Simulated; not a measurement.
**CCH3 on Pd(100), bridge start, 2x2 cell: photoemission fingerprints**

Wanted: core-level shifts and unfolded surface bands for CCH3 on Pd(100), bridge start, 2x2 cell. Spin–orbit coupling is left out of the bands throughout.

Program: an electronic-structure code. Level of theory: DFT, PBE, plane-wave PAW, scalar-relativistic; PAW set soft_1. Results are calculated unless marked as measured.

### 1. Starting point

The cell holds 5 atoms: 5 Pd. Cell: a = 2.786 Å, b = 2.786 Å, c = 22.880 Å, α = 90.0°, β = 90.0°, γ = 90.0°. It derives from Pd. Vacuum lies along c.

### 2. The clean face

The clean face is the reference for what the added atoms change.

File input.yaml:

```yaml
crystal:
  lattice:
    - [2.7860007179, 0.0, 0.0]
    - [0.0, 2.7860007179, 0.0]
    - [0.0, 0.0, 22.88]
  atoms:
    - { symbol: Pd, position: [0.0, 0.0, 0.672202797] }
    - { symbol: Pd, position: [0.5, 0.5, 0.586101399] }
    - { symbol: Pd, position: [0.0, 0.0, 0.5] }
    - { symbol: Pd, position: [0.5, 0.5, 0.413898601] }
    - { symbol: Pd, position: [0.0, 0.0, 0.327797203] }
kpoints:
  mp_grid: { grid: [14, 14, 1] }
scf:
  occupations: { method: fermi_dirac, width: 0.05 }
  n_extra_bands: 12
hamiltonian:
  xc: pbe
  pseudopotentials: { kind: paw, paw: { folder: soft_1 } }
output:
  forces: true
  write_potential: true
  volumetric_format: []
  dos:
    projected: true
    de: 0.05
    e_range: [-30, 12]
    method: { smearing: { sigma: 0.1, scheme: gaussian } }
efield:
  axis: 3
  dipole_correction: true
relax:
  f_tol: 0.03
  max_steps: 50
  constraints: [{ sites: [2, 3, 4] }]
```

On the command line:

```
$ dft run input.yaml --threads 8 --pin off --max-ram 40960MiB --backend cuda --events-out ev --progress --plain --runs-dir out
```

Numbers of over 12 decimals in the logs are rounded to 6 here.

The program printed:

```text
The last accepted step is kept in <dir> (removed where the run ends without a failure and the disk answers)
scf.n_extra_bands = 12 over 45 filled bands (N_el = 90.0): the run solves 57 bands
Engine: dft, aarch64-unknown-linux-gnu
Pseudopotentials: kind: paw
Pseudopotential: Pd, paw, valence charge 18, recommended cutoff 420 eV (normal), soft_1/Pd.paw
Functional definition: PBE
  parameter kappa = 0.804
  parameter beta = 0.066725
  exchange = pbe_x(kappa = kappa, mu = beta*pi^2/3)
  correlation = pbe_c(beta = beta)
[...]
Crystal: 5 atoms, lattice volume = 177.590 Å³
Basis set: ecut = 420 eV, 3537 PW (Γ), exchange–correlation on 40×40×320 points (8 copies of the dense FFT grid, shifted against one another)
Bands: 57, of which v1, the nominal top of the filled ones, is band 45 counted from 1 (44 counted from 0)
Symmetry: 8 space group operations
k-points: 36 of 196
Non-local potential: Pd, projectors of the file, l = 0: 2, l = 1: 2, l = 2: 2, l = 3: 1
PAW form: soft (Blöchl's): semilocal exchange-correlation on the pseudo side does not see the compensation charge
PAW one-centre angular grid: Pd, 590 points (default); XC on 64 Gauss nodes
Initial density: superposition of atomic densities (neutral atoms: chi_scale 0, normalization atom)
Initial wavefunctions: pseudopotential atomic-orbital guess
[...]
Functional: x = pbe(κ = 0.804, μ = 0.219515), c = pbe(β = 0.066725)
SCF iter   1: F=—  HF=-34867.894326 eV  |F-HF|=—  |Δ(HF+E_count)|=         —  Δρ=1.05e-1  dr2=2.79e1  ethr=3.10e-3  p=-0.000 e·Å  D=-7.60e-14 V/Å  ΔV_dip=0.00 eV  dr2_dipole=2.83e-7  V_vac-E_F(+/−)=2.66/2.66 eV  ⟨swp⟩=7.1  Hψ=8502  notcnv=0  defer=38
efield: sawtooth ramp at fractional position 0.9500 (placed from the atoms, in the widest stretch of the axis that holds none; the zero of the levels goes with the place), width 0.1000; the density the first Hamiltonian is built on has a dipole p = -0.000 e·Å; the dipole correction subtracts the counter field D = -7.60e-14 V/Å, which shifts the + side's vacuum level by +0.00 eV against the − side's; the planar-averaged density in the ramp window peaks in size at 4.8e-7 e/Å³
preconditioner: auto → LDOS  [metal: Δε(μ)=0.004 eV  Ē_g=7.221 eV  σ=0.050 eV  W_gap=0.02  n_scr=44 (ndim 8)  ℏωp=19.7 eV  f_vac=0.529  D(μ)=11.05/eV (n_scr^D=128)  β→1.0]
SCF iter   2: F=—  HF=-34868.287306 eV  |F-HF|=—  |Δ(HF+E_count)|=   3.93e-1  Δρ=1.12e-1  dr2=2.16e1  ethr=3.10e-3  p=-0.000 e·Å  D=-1.07e-4 V/Å  ΔV_dip=0.00 eV  dr2_dipole=1.55e-6  V_vac-E_F(+/−)=4.69/4.68 eV  ⟨swp⟩=3.2  Hψ=5477  notcnv=0  defer=144
[...]
SCF iter  10: F=-34863.078221 eV  HF=-34863.078226 eV  |F-HF|=5.70e-6  |Δ(HF+E_count)|=   4.06e-7  Δρ=4.58e-5  dr2=6.89e-6  ethr=2.50e-8  p=-0.000 e·Å  D=-3.57e-7 V/Å  ΔV_dip=0.00 eV  dr2_dipole=2.04e-11  V_vac-E_F(+/−)=5.08/5.08 eV  ⟨swp⟩=12.4  Hψ=15814  notcnv=0
SCF 1 converged in 10 iterations: F = -34863.078221 eV  dr2 = 6.89e-6
  Residual-converged pass: ⟨swp⟩=1.0  Hψ=2197  notcnv=0  max |occ|·‖R‖ = 7.1e-9 eV (tolerance 1.0e-8 eV)  dr2=6.89e-6  dr2_onsite=1.65e-7  max |Δocc| = 7.7e-11
  greatest PAW one-centre occupation: 0.999 electrons in one spin orbital (limit 2), on the Pd atom at site 4 (counted from 0), in its partial waves of l = 0
relax step   1: F+E_penalty+E_count = -34863.07822063 eV  Δ(F+E_penalty+E_count) = +0.000e0 eV  max|allowed force component| = 1.241e-1 eV/Å  Δτ_max = 0.0000 Å  (10 SCF iters, dr2 threshold 2.25e-5 eV, accepted)
[...]
iter 1 solved again at ethr=2.60e-4 eV; its pass at ethr=3.10e-3 eV (dr2=2.34e-1 eV) is discarded
SCF iter   1: F=—  HF=-34863.082792 eV  |F-HF|=—  |Δ(HF+E_count)|=         —  Δρ=4.00e-3  dr2=2.16e-1  ethr=2.60e-4  p=0.000 e·Å  D=9.30e-8 V/Å  ΔV_dip=-0.00 eV  dr2_dipole=8.68e-2  V_vac-E_F(+/−)=5.07/5.07 eV  ⟨swp⟩=1.3  Hψ=5719  notcnv=0  defer=153
efield: sawtooth ramp at fractional position 0.9500 (handed on by an earlier solve), width 0.1000; the density the first Hamiltonian is built on has a dipole p = 0.000 e·Å; the dipole correction subtracts the counter field D = 9.30e-8 V/Å, which shifts the + side's vacuum level by -0.00 eV against the − side's; the planar-averaged density in the ramp window peaks in size at 2.0e-6 e/Å³
[...]
SCF 2 converged in 8 iterations: F = -34863.079544 eV  dr2 = 7.47e-7
[...]
relax step   2: F+E_penalty+E_count = -34863.07954401 eV  Δ(F+E_penalty+E_count) = -1.323e-3 eV  max|allowed force component| = 6.302e-2 eV/Å  Δτ_max = 0.0454 Å  (8 SCF iters, dr2 threshold 9.62e-7 eV, accepted)
[...]
SCF 3 converged in 8 iterations: F = -34863.079955 eV  dr2 = 2.97e-8
[...]
relax step   3: F+E_penalty+E_count = -34863.07995536 eV  Δ(F+E_penalty+E_count) = -4.113e-4 eV  max|allowed force component| = 1.528e-3 eV/Å  Δτ_max = 0.0143 Å  (8 SCF iters, accepted)
[...]
SCF converged after 8 iterations
Free energy (F): -34863.079955 eV
Harris-Foulkes:  -34863.079955 eV  (|F-HF|=1.77e-9)
Internal energy: -34862.981588 eV  (E = F + TS)
E sigma→0 (E₀):  -34863.030772 eV
Entropy (-TS):   -0.098367 eV (-19.673 meV/atom)
Fermi energy:    5.167397 eV
Dipole field:    D = 0.000092 V/Å  (p = 0.000090 e·Å, saw-weighted, corrected)
Work function:   Φ+ = 5.0814 eV   Φ− = 5.0835 eV
Levels:          The Fermi level and band energies are counted from a zero that moves with the ramp; work functions are not
--- Per-component energies (eV) ---
  E_band       = -1971.260444
  E_kinetic    = 2240.320183
  E_local      = -129222.150243  (includes V_loc(G=0)·N_el)
  E_nonlocal   = 1855.465971
  E_hartree    = 63080.842696
  E_xc         = -688.841167
  E_vxc        = -870.603716  (∫ρ·V_xc dr)
  E_paw        = -19055.970705  (= ΣΔE_a)
  E_vpaw       = -2135.963219  (= ΣTr[D̂ρ^β])
  E_aug_tail   = 0.001187  (compensation charges beyond the density's cutoff)
  E_efield     = 0.000000  (sawtooth field / dipole correction)
  E_vefield    = 0.000058  (∫n·V_field dr)
  E_ewald      = 46927.350490
  E_smearing   = -0.098367  (= −TS)
  E_closure    = 0.000000  (closes the sum)
  Σ components = -34863.079955   (vs F -34863.079955, Δ=0.00e0)
--- Forces (eV/Å), atoms counted from 1 ---
  atom   1  Pd    -0.00000000     0.00000000     0.00150396
  atom   2  Pd    -0.00000000     0.00000000    -0.00152785
  atom   3  Pd    -0.00000000     0.00000000    -0.02053188
  atom   4  Pd     0.00000000     0.00000000    -0.10263622
  atom   5  Pd     0.00000000     0.00000000     0.12317922
  max |Σ_I F_I| component: 1.28e-5 eV/Å
--- Band table (eV; the first three rows and the last of 36) ---
  k-point 0: bands = [... 41 lower, 4.7363, 4.8564, 4.8564, 4.9305, 5.0768, 5.1608, 5.3130, 5.3130, ... 8 higher]
  k-point 1: bands = [... 41 lower, 4.5489, 4.6891, 4.8951, 4.9717, 5.0021, 5.1173, 5.3320, 5.3734, ... 8 higher]
  k-point 2: bands = [... 41 lower, 4.4145, 4.4715, 4.5977, 4.8881, 4.9071, 5.1560, 5.3226, 5.8973, ... 8 higher]
  k-point 35: bands = [... 41 lower, 5.4422, 5.4629, 5.7513, 5.7787, 9.3082, 9.3082, 11.1363, 11.1363, ... 8 higher]
--- Relaxed structure (3 steps of the walk, 3 accepted, 0 SCFs on fresh bases) ---
  F+E_penalty+E_count = -34863.07995536 eV   max|allowed force component| = 1.528e-3 eV/Å
  atoms:
    - { symbol: Pd, position: [0, 0.0, 0.670842] }
    - { symbol: Pd, position: [0.5, 0.5, 0.585926] }
    - { symbol: Pd, position: [0.0, 0.0, 0.5] }
    - { symbol: Pd, position: [0.5, 0.5, 0.413899] }
    - { symbol: Pd, position: [0.0, 0.0, 0.327797] }
```

The job ended after 3.2 s (1 × NVIDIA GB200 with 8 threads of Arm Neoverse V2, shared host; peak memory 1.2 GiB; 9.1 s of CPU time).

Relaxation path:

| step | energy less that of the first step (eV) | largest force component (eV/Å) |
| --- | --- | --- |
| 1 | 0.0000 | 0.1241 |
| 2 | -0.0013 | 0.0630 |
| 3 | -0.0017 | 0.0015 |

Forces are held to the 8 operations that the run works with; a distortion that breaks them can't arise in this run.

The atoms that moved most (Å):

| atom | dx | dy | dz | length |
| --- | --- | --- | --- | --- |
| Pd1 | 0.000 | 0.000 | -0.031 | 0.031 |

Final coordinates:

```cif
data_structure
_symmetry_space_group_name_H-M 'P 1'
_symmetry_Int_Tables_number 1
_cell_length_a 2.7860
_cell_length_b 2.7860
_cell_length_c 22.8800
_cell_angle_alpha 90.000
_cell_angle_beta 90.000
_cell_angle_gamma 90.000
_cell_volume 177.59
loop_
_atom_site_label
_atom_site_type_symbol
_atom_site_fract_x
_atom_site_fract_y
_atom_site_fract_z
_atom_site_occupancy
Pd1 Pd 0.00000 0.00000 0.67084 1
Pd2 Pd 0.50000 0.50000 0.58593 1
Pd3 Pd 0.00000 0.00000 0.50000 1
Pd4 Pd 0.50000 0.50000 0.41390 1
Pd5 Pd 0.00000 0.00000 0.32780 1
```

Numbers from this step:

```yaml
free_energy: -34863.0800 eV
energy_at_zero_smearing: -34863.0308 eV
smearing_term_ts: 0.09837 eV
fermi_energy: 5.167 eV
symmetry_operations: 8
zero_of_energy: Fermi level
share_of_occupied_states_in_no_projected_shell: 0.0619 of the occupied states in the window
dos_at_the_fermi_level: 12.29 states/eV/cell
work_function_upper_face: 5.081 eV
work_function_lower_face: 5.084 eV
```

The DOS has structure finer than the step of the table below, so its rows give means over 1 eV, whole bins alone (the curve runs from -8.18 to 8.53 eV). Peaks (eV: height): total -2.4: 14.1, -1.8: 12.4, -1.1: 12.1, -0.2: 13.5; Pd 4d -2.4: 13.5, -1.8: 11.9, -1.1: 11.6, -0.2: 13.0; Pd 5p* 5.3: 2.70, 5.9: 3.19, 6.6: 2.96, 8.4: 3.92; Pd 5s -4.7: 0.0656, -4.3: 0.0560, -4.0: 0.0660.

* holds the states left over by the projection beside any projected weight of its own. The DOS by E, zero at the Fermi level; means over each step; values in states/eV/cell:

```
E (eV)    total   Pd 4d   Pd 5p*    Pd 5s
    -7  0.00748  1.0e-4  0.00738   2.7e-7
    -6    0.300  0.0222    0.278   1.1e-4
    -5     2.55    1.91    0.614   0.0211
    -4     8.97    8.37    0.560   0.0426
    -3     9.25    8.90    0.349  0.00791
    -2     11.2    10.7    0.494  0.00555
    -1     11.3    10.7    0.530  0.00544
     0     9.05    8.31    0.739  0.00426
     1     1.30   0.351    0.947  0.00210
     2     1.48   0.177     1.30  0.00112
     3     1.53   0.104     1.43   5.4e-4
     4     1.43  0.0607     1.37   2.6e-4
     5     1.79  0.0381     1.75   1.4e-4
     6     2.22  0.0232     2.20   1.2e-4
     7     2.06  0.0137     2.05   4.5e-5
     8     2.97  0.0141     2.96   1.5e-4
```

This run's widths, added to any smearing of the DOS itself: Gaussian 0.35 eV, Lorentzian 0.1 eV plus 0.03 an eV of depth. Table of intensity by binding energy, zero at the Fermi level; values in % of the maximum within 13 eV:

```csv
binding energy (eV),21.2 eV,60 eV,150 eV,1486.7 eV,8047.8 eV
-1.0,1.77,1.75,1.76,1.77,1.77
-0.5,4.29,4.25,4.28,4.30,4.30
0.0,56.3,55.3,55.9,56.5,56.5
0.5,99.1,99.6,99.3,99.0,99.0
1.0,95.2,95.9,95.5,95.0,95.0
1.5,92.9,93.8,93.2,92.8,92.7
2.0,90.9,91.5,91.1,90.7,90.6
2.5,96.4,94.3,95.7,96.8,96.7
3.0,77.1,75.4,76.5,77.5,77.5
3.5,70.9,69.5,70.4,71.1,71.3
4.0,74.6,71.8,73.8,75.1,75.7
4.5,50.7,47.4,49.7,51.3,52.2
5.0,15.7,14.6,15.4,15.9,16.7
5.5,3.94,3.69,3.93,4.01,4.53
6.0,1.89,1.77,1.90,1.93,2.28
6.5,1.14,1.07,1.14,1.16,1.33
7.0,0.775,0.745,0.770,0.782,0.818
7.5,0.581,0.561,0.577,0.586,0.602
8.0,0.457,0.442,0.453,0.460,0.470
```

Maxima picked by a test of local sharpness, so broad peaks and shoulders can be missing; peaks within 0.45 eV of a curve's cut are left out. Valence peaks, by row:

| photon energy (eV) | binding energy (eV) | height (% of the maximum within 13 eV) | main shell | its share (%) |
| --- | --- | --- | --- | --- |
| 21.2 | 3.9 | 76.23 | Pd 4d | 99.85 |
| 21.2 | 2.4 | 98.93 | Pd 4d | 99.91 |
| 21.2 | 1.75 | 93.29 | Pd 4d | 99.9 |
| 21.2 | 0.4 | 100 | Pd 4d | 99.89 |
| 60 | 3.9 | 73.67 | Pd 4d | 99.97 |
| 60 | 2.4 | 96.99 | Pd 4d | 99.99 |
| 60 | 1.75 | 94.59 | Pd 4d | 99.98 |
| 60 | 0.4 | 100 | Pd 4d | 99.98 |
| 150 | 3.9 | 75.45 | Pd 4d | 99.66 |
| 150 | 2.4 | 98.27 | Pd 4d | 99.83 |
| 150 | 1.75 | 93.75 | Pd 4d | 99.82 |
| 150 | 0.4 | 100 | Pd 4d | 99.81 |
| 1487 | 3.9 | 76.67 | Pd 4d | 99.71 |
| 1487 | 2.4 | 99.21 | Pd 4d | 99.84 |
| 1487 | 1.75 | 93.02 | Pd 4d | 99.83 |
| 1487 | 0.4 | 100 | Pd 4d | 99.81 |
| 8048 | 3.9 | 77.23 | Pd 4d | 98.26 |
| 8048 | 2.4 | 99.13 | Pd 4d | 99.16 |
| 8048 | 0.4 | 100 | Pd 4d | 99.04 |

The planar mean, electrostatic potential oscillates, so the rows of the table below give means over windows of 2 Å about each position, cut where the curve ends. Its maxima inside the range that stand out by 2 % of the span (Å: eV): 8.4: -0.795, 10.4: -0.961, 12.4: -1.02, 14.4: -1.21. Its minima: 7.4: -15.1, 9.4: -15.3, 11.4: -15.4, 13.4: -15.3, 15.3: -15.2.

From the Fermi level. Table of planar mean, electrostatic potential by z; means over each step:

| z (Å) | planar mean, electrostatic potential (eV) |
| --- | --- |
| 1.00 | 5.08 |
| 3.00 | 5.08 |
| 5.00 | 4.93 |
| 7.00 | -6.05 |
| 9.00 | -8.30 |
| 11.00 | -8.44 |
| 13.00 | -8.43 |
| 15.00 | -8.26 |
| 17.00 | 3.45 |
| 19.00 | 5.07 |
| 21.00 | 5.08 |

The spectra weight each projected shell by its atomic cross section (Dirac–Hartree–Slater) and angular factor, for unpolarised light with the analyser at 60° from the beam. Broadening, on top of any smearing of the DOS itself: a Gaussian of 0.35 eV and a Lorentzian of 0.1 eV plus 0.03 times the binding energy (full widths), Fermi edge at 300 K. Each atom is damped by exp[−depth/(λ cos θ)], θ = 0° from the normal, λ from the universal curve. Curves are cut 10 eV under the photon energy, above any shell that the free atom's threshold puts out of reach, or at the lower edge of the window: 8.2 eV at 21.2 eV, 8.2 eV at 60 eV, 8.2 eV at 150 eV, 8.2 eV at 1486.7 eV and 8.2 eV at 8047.8 eV. Dipole terms alone, which is rough above 3 keV; no background, satellites or final-state effects.

Share of each shell in the spectrum's area (%), by photon energy:

```csv
shell,21.2 eV,60 eV,150 eV,1486.7 eV,8047.8 eV
Pd 4d,99.8,100.0,99.7,99.7,98.6
```

At the Fermi level the DOS is 12.29 states/eV a cell, and on the broadened curves Pd 4d holds 93 % of the total there.

(Continued in part 2 of 4.)

[Logs are printed without paths, hosts, clocks, repeated set-up lines and the standing remarks that a program may print on its own settings, such as how far it seeks lower states.]

[Hosts, paths, dates, database ids (printed as entryN), source tags and the programs' standing remarks are cut or masked in the printed files.]

[Maps of the electrostatic potential energy from the program leave out the sawtooth potential of an applied field or a dipole correction, so their vacuum need not be flat; work functions include it.]
